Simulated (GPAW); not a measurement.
Two runs on BeSe (honeycomb monolayer).

The cell holds 2 atoms: 1 Be and 1 Se. Its edges and angles: a = 3.618 Å, b = 3.618 Å, c = 11.400 Å, α = 90.0°, β = 90.0°, γ = 120.0°. Vacuum lies along c.

```xyz
2
Lattice="3.6178 0.0000 0.0000 -1.8089 3.1331 0.0000 0.0000 0.0000 11.4000" Properties=species:S:1:pos:R:3
Be    0.0000    2.0887    5.6977
Se    1.8089    1.0444    5.7023
```

The structure was relaxed with LDA. The runs that relaxed it are not among those shown.

The first (GPAW, one-shot HSE06 on LDA, PAW, 12×12×1 mesh, static) moved the gap on the mesh from 3.84 eV to 4.94 eV.

Q: What gap does the second give (GPAW, G0W0 on LDA, PAW, 12×12×1 mesh, 136 bands, screening to 60 eV, full frequency, Hilbert transform)?

6.13 eV, that is +1.19 eV from the first. The hybrid holds a fixed share of exchange, while G0W0 computes the screening of this system.

These stock PAW sets were not made for GW; the filled d or f shell of Se lies in the frozen core, which bears on start and correction.

In the G0W0 run levels were corrected at 3 k points alone, so a gap called «on the mesh» is the least over those, and an edge elsewhere would be missed.

Measured cost of this study's runs, whether or not they are used above (GPAW, BeSe, 2 atoms, k-mesh 12×12×1, cutoff 600 eV), all on 8 MPI ranks of AMD EPYC 7R43 (Zen 3), shared host:

| run | level | bands | screening cutoff | frequencies | wall time |
| --- | --- | --- | --- | --- | --- |
| SCF | LDA | – | – | – | 7.1 s |
| states at fixed density | LDA | 303 | – | – | 2.5 min |
| G0W0 | LDA | 136 | 60 eV | full frequency | 3.9 min |
| hybrid levels | HSE06 on LDA | – | – | – | 5.4 s |

Each time is that of one step. Some steps read the files of earlier runs, which need not all be listed here.

[Paths, hosts, dates, memory and timing lines, banners, echoed tables and standing remarks are left out of the program output.]

[Logs are printed without paths, hosts, clocks, repeated set-up lines and the standing remarks that a program may print on its own settings, such as how far it seeks lower states.]

[Runs of the session that timed out or met a known fault of the program may be left out.]

[Hosts, paths, dates, database ids (printed as entryN), source tags and the programs' standing remarks are cut or masked in the printed files.]
